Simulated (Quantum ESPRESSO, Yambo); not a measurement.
# Te2W (2H monolayer): Bethe-Salpeter spectra with Yambo, part 3 of 4

Aim: follow the lowest exciton of Te2W (2H monolayer) as the mesh is refined.

Quantum ESPRESSO 7.5 and Yambo 5.3.0; PBE and many-body steps on it, plane waves. Known limits of the many-body steps: not at the basis limit; no spin-orbit coupling; bindings not settled in the k mesh.

So far. Step 10 (Finite momentum (q 3)): The lowest state lies at 1.730 eV.

### Step 12. Bands beyond the database

Level of this step: Bethe-Salpeter equation on PBE with a scissors shift, plane waves, norm-conserving pseudopotentials (Yambo).

Input file bse9.in:

```
optics
bss
bse
em1s
dipoles
rim_cut
rim_w
RandQpts= 3000000
RandGvec= 100 RL
CUTGeo= "slab z"
RandGvecW= 9 RL
Chimod= "HARTREE"
BSKmod= "SEX"
BSEmod= "resonant"
BSSmod= "d"
BSENGexx= 30 Ry
BSENGBlk= 6 Ry
% BSEQptR
 1 | 1 |
%
% BSEBands
 31 | 138 |
%
% BEnRange
 0 | 5 | eV
%
% BDmRange
 0.1 | 0.1 | eV
%
BEnSteps= 101
% BLongDir
 1 | 0 | 0 |
%
% BndsRnXs
 1 | 71 |
%
NGsBlkXs= 6 Ry
% LongDrXs
 1 | 1 | 0 |
%
% KfnQP_E
 0.708 | 1.0 | 1.0 |
%
WRbsWF
```

Launch:

```bash
> OMP_NUM_THREADS=1 mpirun -n 4 yambo -F bse9.in -J bse9,bse2_W -C bse9 > bse9.log
```

Output:

```text
 Yambo, version 5.3.0

 [02] CORE Variables Setup
 =========================

  [... cell, symmetries and grids as in the set-up ...]

  [02.05] Energies & Occupations
  ==============================

  [X] === General ===
  [X] Electronic Temperature                        :  0.000000  0.000000 [eV K]
  [X] Bosonic    Temperature                        :  0.000000  0.000000 [eV K]
  [X] Finite Temperature mode                       : no
  [X] El. density                                   :  0.33169E+24 [cm-3]
  [X] Fermi Level                                   :  2.903854 [eV]

  [X] === Gaps and Widths ===
  [X] Conduction Band Min                           :  1.051632 [eV]
  [X] Valence Band Max                              :  0.000000 [eV]
  [X] Filled Bands                                  :  31
  [X] Empty Bands                                   :   32  118
  [X] Direct Gap                                    :  1.051632 [eV]
  [X] Direct Gap localized at k                     :   7
  [X] Indirect Gap                                  :  1.051632 [eV]
  [X] Indirect Gap between kpts                     :   7   7
  [X] Last valence band width                       :  0.859828 [eV]
  [X] 1st conduction band width                     :  1.956923 [eV]

 [03] Transferred momenta grid and indexing
 ==========================================

 IBZ Q-points                                      :   7
 BZ  Q-points                                      :   36

 K/Q-points units:
 rlu = crystal or reduced units; cc = cartesian coordinates; iku = interal k-units

 Q [1]          [rlu]:  0.000000  0.000000  0.000000
 Q [2]          [rlu]: -0.18143E-16  0.16667       0.0000
 Q [3]          [rlu]: -0.36286E-16  0.33333       0.0000
[...]
Eqp @ K [1]
  -159.2953 -159.2953 -109.3418 -109.3418 -109.3418 -109.3418 -109.2803 -109.2803
  -74.00858 -38.20106 -38.18507 -38.18507 -36.63281 -36.63281 -36.62282 -36.62282
  -36.57707 -36.57707 -36.56753 -36.56617 -36.56617 -36.55923 -12.96552 -11.81696
[...]
Eqp @ K [2]
[...]
Eqp @ K [3]
[...]
Eqp @ K [4]
[...]
Eqp @ K [5]
[...]
Eqp @ K [6]
[...]
Eqp @ K [7]
[...]
12.29167  12.38143  12.63188  12.88523  12.98486  13.07969  14.08510  14.30832
   14.67741  14.98973  15.19497  15.21965  16.44032  17.94485  18.00163  18.17207

 [07] Dipoles
 ============

  [07.01] Setup: observables and procedures
  =========================================

  [WARNING] [r,Vnl^pseudo] included in position and velocity dipoles.

  [WARNING] In case H contains other non local terms, these are neglected

 [08] Static Dielectric Matrix
 =============================

 [09] Bethe Salpeter Equation driver
 ===================================

 [WARNING] Coulomb cutoff at q=0. Default/Suggested Lkind= bar

  [09.01] Bethe Salpeter Equation @q1
  ===================================

   [09.01.01] Transition pre-analysis @q1
   ======================================

   [09.01.02] Transition Groups build-up @q1
   =========================================

   [BSK] Transition groups (total):  14
   [BSK] Size (resonant):  3132
   [BSK]         (total):  3132
   [BSK] N. of matrices :  1

   [09.01.03] Loading Dipoles @q1
   ==============================

   [RD./bse2_W//ndb.dipoles]-------------------------------------------------------
    Brillouin Zone Q/K grids (IBZ/BZ)                :    7   36    7   36
    RL vectors                                       :  21101 [WF]
    Electronic Temperature                           :  0.000000 [K]
    Bosonic    Temperature                           :  0.000000 [K]
    *ERR*DIP band range                              :    1   71

[ERROR] STOP signal received while in[09.01.03] Loading Dipoles @q1
[ERROR] [DIP] Header not correct or missing while reading dipoles
```

The run stopped with an error.

The program's words: [ERROR] STOP signal received while in[09.01.03] Loading Dipoles @q1 [ERROR] [DIP] Header not correct or missing while reading dipoles

The fault put into this input: bands beyond the database.

### Step 13. Empty states on the mesh, 9×9×1 mesh, 53 bands

This step: Quantum ESPRESSO 7.5; DFT, PBE, plane waves, norm-conserving pseudopotentials.

Input file pw.in:

```
&control
  calculation = 'nscf'
  prefix = 'x'
  outdir = 'o'
  pseudo_dir = 'pseudo'
/
&system
  ibrav = 0
  nat = 3
  ntyp = 2
  ecutwfc = 88.0
  nbnd = 53
  force_symmorphic = .true.
/
&electrons
  conv_thr = 1e-9
  electron_maxstep = 80
  diago_full_acc = .true.
  diago_thr_init = 5e-6
/
ATOMIC_SPECIES
  W 183.84 W.upf
  Te 127.6 Te.upf
CELL_PARAMETERS angstrom
  3.5631812421 -0.0000000000 0.0000000000
  -1.7815906210 3.0858054739 0.0000000000
  0.0000000000 0.0000000000 17.0000000000
ATOMIC_POSITIONS crystal
  W 0.3333333333 0.6666666667 0.5000000000
  Te 0.6666666667 0.3333333333 0.6068176499
  Te 0.6666666667 0.3333333333 0.3931823501
K_POINTS automatic
  9 9 1 0 0 0
```

Launch:

```bash
> OMP_NUM_THREADS=1 mpirun -n 4 pw.x -nk 4 -in pw.in > pw.out
```

Output:

```text
[banner, memory and clock lines left out]
Program PWSCF v.7.5 starts

     Atomic positions and unit cell read from directory:
     o/x.save/

     Message from routine setup:
     using ibrav=0 with symmetry is DISCOURAGED, use correct ibrav instead

     G-vector sticks info

     bravais-lattice index     =            0
     lattice parameter (alat)  =       6.7334  a.u.
     unit-cell volume          =    1261.3975 (a.u.)^3
     number of atoms/cell      =            3
     number of atomic types    =            2
     number of electrons       =        62.00
[...]
15.0277  15.3853  15.8187  16.1059  16.2919

          k = 0.0000 0.2566 0.0000 ( 17563 PWs)   bands (ev):

  -156.3915-156.3915-106.4380-106.4380-106.4380-106.4380-106.3765-106.3764
[...]
5.1888   5.2264   6.4580   7.5557   8.1405   8.7638   9.6405  10.2414
    10.6205  11.1779  12.2816  12.9737  13.3483  13.3759  14.3660  14.7015
    14.7934  15.3866  15.8709  16.0469  16.5695

          k = 0.0000 0.3849 0.0000 ( 17580 PWs)   bands (ev):

     [... further k-points ...]

     highest occupied, lowest unoccupied level (ev):     2.9039    3.9555

     XML data file, pseudopotentials, collected wavefunctions
```

Wall time 23 s (4 MPI ranks); peak memory 0.78 GiB; 91 s of CPU time.

Numbers from this step:

| Quantity | Value |
| --- | --- |
| gap | 1.052 eV |
| k of the valence top | 0.3333, 0.3333, 0 |
| k of the conduction bottom | 0.3333, 0.3333, 0 |
| least direct gap | 1.052 eV |
| k points computed | 12 |
| lowest point of the top converged band, above the valence top | 12.28 eV |

On this mesh the gap is 1.052 eV.

### Step 14. Conversion and set-up

This step: Yambo 5.3.0; conversion and set-up on PBE, plane waves, norm-conserving pseudopotentials.

Launch:

```bash
> (cd o/x.save; p2y > p2y.log; mv SAVE ../..); yambo > setup.log
```

Output:

```text
 Yambo, version 5.3.0

 [02] CORE Variables Setup
 =========================

  [02.01] Unit cells
  ==================

  Cell kind             :  HCP
  Atoms in the cell     :  W  Te
  number of W  atoms    :  1
  number of Te atoms    :  2

  List of atomic masses
  Mass of W     :  183.8400
  Mass of Te    :  127.6000

  List of atomic coordinates    : [cc]
  W1       : -0.27368E-09   3.8876       16.063      order 1
  Te1       :   3.36672   1.94378  19.49423  order 2
  Te2       :   3.36672   1.94378  12.63112  order 3

[...]
K/Q-points units:
 rlu = crystal or reduced units; cc = cartesian coordinates; iku = interal k-units

 Q [ 1]         [rlu]:  0.000000  0.000000  0.000000
 Q [ 2]         [rlu]: -0.12095E-16  0.11111       0.0000
 Q [ 3]         [rlu]: -0.24191E-16  0.22222       0.0000
[...]
Q [ 8]         [rlu]:  0.111111  0.333333  0.000000
 Q [ 9]         [rlu]:  0.111111  0.444444  0.000000
 Q [10]         [rlu]:  0.222222  0.222222  0.000000
 Q [11]         [rlu]:  0.222222  0.333333  0.000000
 Q [12]         [rlu]:  0.333333  0.333333  0.000000

  [03.01] X indexes
  =================

   [03.01.01] Sigma indexes
   ========================

 [06] Game Over & Game summary
```

### Step 15. k mesh (9×9×1)

This step: Bethe-Salpeter equation on PBE with a scissors shift, plane waves, norm-conserving pseudopotentials.

Input file bse10.in:

```
optics
bss
bse
em1s
dipoles
rim_cut
rim_w
RandQpts= 3000000
RandGvec= 100 RL
CUTGeo= "slab z"
RandGvecW= 9 RL
Chimod= "HARTREE"
BSKmod= "SEX"
BSEmod= "resonant"
BSSmod= "d"
BSENGexx= 30 Ry
BSENGBlk= 4 Ry
% BSEQptR
 1 | 1 |
%
% BSEBands
 26 | 36 |
%
% BEnRange
 0 | 6 | eV
%
% BDmRange
 0.1 | 0.1 | eV
%
BEnSteps= 121
% BLongDir
 1 | 0 | 0 |
%
% BndsRnXs
 1 | 53 |
%
NGsBlkXs= 4 Ry
% LongDrXs
 1 | 1 | 0 |
%
% KfnQP_E
 0.708 | 1.0 | 1.0 |
%
WRbsWF
```

Launch:

```bash
> OMP_NUM_THREADS=1 mpirun -n 4 yambo -F bse10.in -J bse10 -C bse10 > bse10.log
```

Output:

```text
 Yambo, version 5.3.0

 [02] CORE Variables Setup
 =========================

  [... cell, symmetries and grids as in the set-up ...]

  [02.05] Energies & Occupations
  ==============================

  [X] === General ===
  [X] Electronic Temperature                        :  0.000000  0.000000 [eV K]
  [X] Bosonic    Temperature                        :  0.000000  0.000000 [eV K]
  [X] Finite Temperature mode                       : no
  [X] El. density                                   :  0.33169E+24 [cm-3]
[...]
< -Wc [G = 5,G`=0] >-0.290541E-4  0.00000 * < -Wc [G = 6,G`=0] > 0.101635E-3  0.00000
     < -Wc [G = 7,G`=0] > 0.101635E-3  0.00000 * < -Wc [G = 8,G`=0] >-0.689104E-5  0.00000
     < -Wc [G = 9,G`=0] >-0.689104E-5  0.00000

    [09.01.05.04] Screened interaction header I/O
    =============================================

    [09.01.05.05] Main kernel loop
    ==============================

    [09.01.05.06] Wave-Function Phases
    ==================================

    [BSE] WF phases found       :  84.84848 [o/o]

   [09.01.06] BSE solver(s) @q1
   ============================

   [09.01.07] Diago Solver @q1
   ===========================

 [12] Game Over & Game summary
```

Numbers from this step:

```yaml
transitions_in_the_window: 2430
direct_gap_of_the_transition_levels: 1.760 eV
lowest_state: 1.236 eV
first_strong_exciton_over_a_fiftieth_of_the_strongest_listed: 1.236 eV
binding_of_the_lowest_state_below_the_direct_gap: 0.5233 eV
```

The lowest state lies at 1.236 eV, 0.523 eV under the direct gap.

The Im polarisability of the sheet has structure finer than the step of the table below, so its rows give means over 0.2 eV, whole bins alone (the curve runs from 0 to 6 eV). Peaks (eV: height): BSE 1.25: 14.6, 2.20: 32.9, 2.60: 22.9, 3.15: 33.6, 3.60: 37.4, 5.35: 12.9; no electron-hole interaction 1.75: 13.2, 2.75: 31.0, 3.70: 25.5, 4.20: 32.7.

Sheet polarisability (bohr); field along x; broadening 0.1 eV; transition window only. Limits: finite bands, cutoff and mesh; no spin-orbit coupling; exciton not shown settled in the k mesh. The Im polarisability of the sheet by photon energy; means over each step:

```tsv
photon energy (eV)	BSE	no electron-hole interaction
0.2	0.449	0.246
0.4	0.581	0.290
0.6	0.810	0.350
0.8	1.32	0.438
1.0	3.17	0.578
1.2	11.2	0.842
1.4	6.27	1.52
1.6	4.88	4.94
1.8	14.1	10.2
2.0	20.5	3.92
2.2	29.6	4.97
2.4	18.4	15.0
2.6	20.8	18.3
2.8	17.7	26.2
3.0	23.6	16.0
3.2	27.1	16.3
3.4	17.7	13.6
3.6	33.2	17.9
3.8	22.7	19.0
4.0	15.3	16.2
4.2	12.6	30.8
4.4	11.1	25.7
4.6	10.2	20.2
4.8	8.38	15.8
5.0	10.3	14.3
5.2	9.94	11.2
5.4	11.3	11.0
5.6	8.66	12.7
5.8	6.98	10.7
```

The window of bands is narrower than in the first exciton run, so this row is not like for like with it.

### Step 16. Empty states on the mesh, 12×12×1 mesh, 53 bands

This step: Quantum ESPRESSO 7.5; DFT, PBE, plane waves, norm-conserving pseudopotentials.

pw.in, as its differences from that of step 13:

```diff
@@ -32,2 +32,2 @@
 K_POINTS automatic
-  9 9 1 0 0 0
+  12 12 1 0 0 0
```

Launch:

```bash
> OMP_NUM_THREADS=1 mpirun -n 4 pw.x -nk 4 -in pw.in > pw.out
```

Output:

```text
[banner, memory and clock lines left out]
Program PWSCF v.7.5 starts

     Atomic positions and unit cell read from directory:
     o/x.save/

     Message from routine setup:
     using ibrav=0 with symmetry is DISCOURAGED, use correct ibrav instead

     G-vector sticks info

     bravais-lattice index     =            0
     lattice parameter (alat)  =       6.7334  a.u.
     unit-cell volume          =    1261.3975 (a.u.)^3
     number of atoms/cell      =            3
     number of atomic types    =            2
     number of electrons       =        62.00
[...]
14.8320  15.4433  15.8873  16.0806  16.4042

          k = 0.0000 0.1925 0.0000 ( 17517 PWs)   bands (ev):

  -156.3915-156.3915-106.4380-106.4380-106.4380-106.4379-106.3765-106.3764
[...]
5.1750   5.5380   6.2869   7.2932   7.8136   8.6332   9.8102  10.4585
    10.7399  11.0264  12.1809  12.9889  13.0365  13.4777  13.9824  14.4107
    14.9156  15.5428  15.5677  16.0096  17.1840

          k = 0.0000 0.2887 0.0000 ( 17561 PWs)   bands (ev):

     [... further k-points ...]

     highest occupied, lowest unoccupied level (ev):     2.9039    3.9555

     XML data file, pseudopotentials, collected wavefunctions
```

Elapsed: 38 s, on 4 MPI ranks; peak memory 0.78 GiB; 2.5 min of CPU time.

Numbers from this step:

```
gap                                                           : 1.052 eV
k of the valence top                                          : 0.3333, 0.3333, 0
k of the conduction bottom                                    : 0.3333, 0.3333, 0
least direct gap                                              : 1.052 eV
k points computed                                             : 19
lowest point of the top converged band, above the valence top : 12.28 eV
```

On this mesh the gap is 1.052 eV.

### Step 17. Conversion and set-up

This step: Yambo 5.3.0; conversion and set-up on PBE, plane waves, norm-conserving pseudopotentials.

Launch:

```bash
> (cd o/x.save; p2y > p2y.log; mv SAVE ../..); yambo > setup.log
```

Output:

```text
 Yambo, version 5.3.0

 [02] CORE Variables Setup
 =========================

  [02.01] Unit cells
  ==================

  Cell kind             :  HCP
  Atoms in the cell     :  W  Te
  number of W  atoms    :  1
  number of Te atoms    :  2

  List of atomic masses
  Mass of W     :  183.8400
  Mass of Te    :  127.6000

  List of atomic coordinates    : [cc]
  W1       : -0.27368E-09   3.8876       16.063      order 1
  Te1       :   3.36672   1.94378  19.49423  order 2
  Te2       :   3.36672   1.94378  12.63112  order 3

[...]
rlu = crystal or reduced units; cc = cartesian coordinates; iku = interal k-units

 Q [ 1]         [rlu]:  0.000000  0.000000  0.000000
 Q [ 2]         [rlu]: -0.90715E-17  0.83333E-01   0.0000
 Q [ 3]         [rlu]: -0.18143E-16  0.16667       0.0000
[...]
Q [ 8]         [rlu]:  0.083333  0.083333  0.000000
 Q [ 9]         [rlu]:  0.083333  0.166667  0.000000
 Q [10]         [rlu]:  0.083333  0.250000  0.000000
     [... 7 further rows ...]
 Q [18]         [rlu]:  0.250000  0.333333  0.000000
 Q [19]         [rlu]:  0.333333  0.333333  0.000000

  [03.01] X indexes
  =================

   [03.01.01] Sigma indexes
   ========================

 [06] Game Over & Game summary
```

### Step 18. k mesh (12×12×1)

This step: Bethe-Salpeter equation on PBE with a scissors shift, plane waves, norm-conserving pseudopotentials.

bse11.in, as its differences from bse10.in of step 15:

```diff
@@ -21,6 +21,6 @@
 % BSEBands
- 26 | 36 |
+ 26 | 35 |
 %
 % BEnRange
- 0 | 6 | eV
+ 0 | 5 | eV
 %
@@ -29,3 +29,3 @@
 %
-BEnSteps= 121
+BEnSteps= 101
 % BLongDir
```

Launch:

```bash
> OMP_NUM_THREADS=1 mpirun -n 4 yambo -F bse11.in -J bse11 -C bse11 > bse11.log
```

Output:

```text
 Yambo, version 5.3.0

 [02] CORE Variables Setup
 =========================

  [... cell, symmetries and grids as in the set-up ...]

  [02.05] Energies & Occupations
  ==============================

  [X] === General ===
  [X] Electronic Temperature                        :  0.000000  0.000000 [eV K]
  [X] Bosonic    Temperature                        :  0.000000  0.000000 [eV K]
  [X] Finite Temperature mode                       : no
  [X] El. density                                   :  0.33169E+24 [cm-3]
[...]
< -Wc [G = 5,G`=0] >-0.181697E-4  0.00000 * < -Wc [G = 6,G`=0] > 0.647659E-4  0.00000
     < -Wc [G = 7,G`=0] > 0.647659E-4  0.00000 * < -Wc [G = 8,G`=0] >-0.300057E-5  0.00000
     < -Wc [G = 9,G`=0] >-0.300057E-5  0.00000

    [09.01.05.04] Screened interaction header I/O
    =============================================

    [09.01.05.05] Main kernel loop
    ==============================

    [09.01.05.06] Wave-Function Phases
    ==================================

    [BSE] WF phases found       :  87.45614 [o/o]

   [09.01.06] BSE solver(s) @q1
   ============================

   [09.01.07] Diago Solver @q1
   ===========================

 [12] Game Over & Game summary
```

This step gave:

```yaml
transitions_in_the_window: 3456
direct_gap_of_the_transition_levels: 1.760 eV
lowest_state: 1.290 eV
first_strong_exciton_over_a_fiftieth_of_the_strongest_listed: 1.290 eV
binding_of_the_lowest_state_below_the_direct_gap: 0.4700 eV
```

The lowest state lies at 1.290 eV, 0.470 eV under the direct gap.

The window of bands is narrower than in the first exciton run, so this row is not like for like with it.

### Step 19. Empty states on the mesh, 15×15×1 mesh, 53 bands

This step: Quantum ESPRESSO 7.5; DFT, PBE, plane waves, norm-conserving pseudopotentials.

pw.in, as its differences from that of step 16:

```diff
@@ -32,2 +32,2 @@
 K_POINTS automatic
-  12 12 1 0 0 0
+  15 15 1 0 0 0
```

Launch:

```bash
> OMP_NUM_THREADS=1 mpirun -n 4 pw.x -nk 4 -in pw.in > pw.out
```

Output:

```text
[banner, memory and clock lines left out]
Program PWSCF v.7.5 starts

     Atomic positions and unit cell read from directory:
     o/x.save/

     Message from routine setup:
     using ibrav=0 with symmetry is DISCOURAGED, use correct ibrav instead

     G-vector sticks info

     bravais-lattice index     =            0
     lattice parameter (alat)  =       6.7334  a.u.
     unit-cell volume          =    1261.3975 (a.u.)^3
     number of atoms/cell      =            3
     number of atomic types    =            2
     number of electrons       =        62.00
[...]
14.7017  15.3366  15.9327  16.2910  16.5768

          k = 0.0000 0.1540 0.0000 ( 17533 PWs)   bands (ev):

  -156.3915-156.3915-106.4380-106.4380-106.4379-106.4379-106.3765-106.3764
[...]
5.2830   5.7272   6.1779   7.1542   7.6543   8.5057   9.6210  10.5673
    10.6932  11.2575  12.1440  12.6201  12.6511  13.5785  14.2394  14.3456
    15.0518  15.4061  15.8051  15.8731  16.7152

          k = 0.0000 0.2309 0.0000 ( 17557 PWs)   bands (ev):

     [... further k-points ...]

     highest occupied, lowest unoccupied level (ev):     2.9039    3.9555

     XML data file, pseudopotentials, collected wavefunctions
```

It took 51 s on 4 MPI ranks; peak memory 0.78 GiB.

This step gave:

```yaml
gap: 1.052 eV
k_of_the_valence_top: 0.3333, 0.3333, 0
k_of_the_conduction_bottom: 0.3333, 0.3333, 0
least_direct_gap: 1.052 eV
k_points_computed: 27
lowest_point_of_the_top_converged_band_above_the_valence_top: 12.28 eV
```

On this mesh the gap is 1.052 eV.

### Step 20. Conversion and set-up

This step: Yambo 5.3.0; conversion and set-up on PBE, plane waves, norm-conserving pseudopotentials.

Launch:

```bash
> (cd o/x.save; p2y > p2y.log; mv SAVE ../..); yambo > setup.log
```

Output:

```text
 Yambo, version 5.3.0

 [02] CORE Variables Setup
 =========================

  [02.01] Unit cells
  ==================

  Cell kind             :  HCP
  Atoms in the cell     :  W  Te
  number of W  atoms    :  1
  number of Te atoms    :  2

  List of atomic masses
  Mass of W     :  183.8400
  Mass of Te    :  127.6000

  List of atomic coordinates    : [cc]
  W1       : -0.27368E-09   3.8876       16.063      order 1
  Te1       :   3.36672   1.94378  19.49423  order 2
  Te2       :   3.36672   1.94378  12.63112  order 3

[...]
rlu = crystal or reduced units; cc = cartesian coordinates; iku = interal k-units

 Q [ 1]         [rlu]:  0.000000  0.000000  0.000000
 Q [ 2]         [rlu]: -0.72572E-17  0.66667E-01   0.0000
 Q [ 3]         [rlu]: -0.14514E-16  0.13333       0.0000
[...]
Q [ 8]         [rlu]: -0.50800E-16  0.46667       0.0000
 Q [ 9]         [rlu]:  0.066667  0.066667  0.000000
 Q [10]         [rlu]:  0.066667  0.133333  0.000000
     [... 15 further rows ...]
 Q [26]         [rlu]:  0.266667  0.333333  0.000000
 Q [27]         [rlu]:  0.333333  0.333333  0.000000

  [03.01] X indexes
  =================

   [03.01.01] Sigma indexes
   ========================

 [06] Game Over & Game summary
```

(Continued in part 4 of 4.)

[Paths, hosts, dates, memory and timing lines, banners, echoed tables and standing remarks are left out of the program output.]

[Logs are printed without paths, hosts, clocks, repeated set-up lines and the standing remarks that a program may print on its own settings, such as how far it seeks lower states.]

[Runs of the session that timed out or met a known fault of the program may be left out.]

[Hosts, paths, dates, database ids (printed as entryN), source tags and the programs' standing remarks are cut or masked in the printed files.]
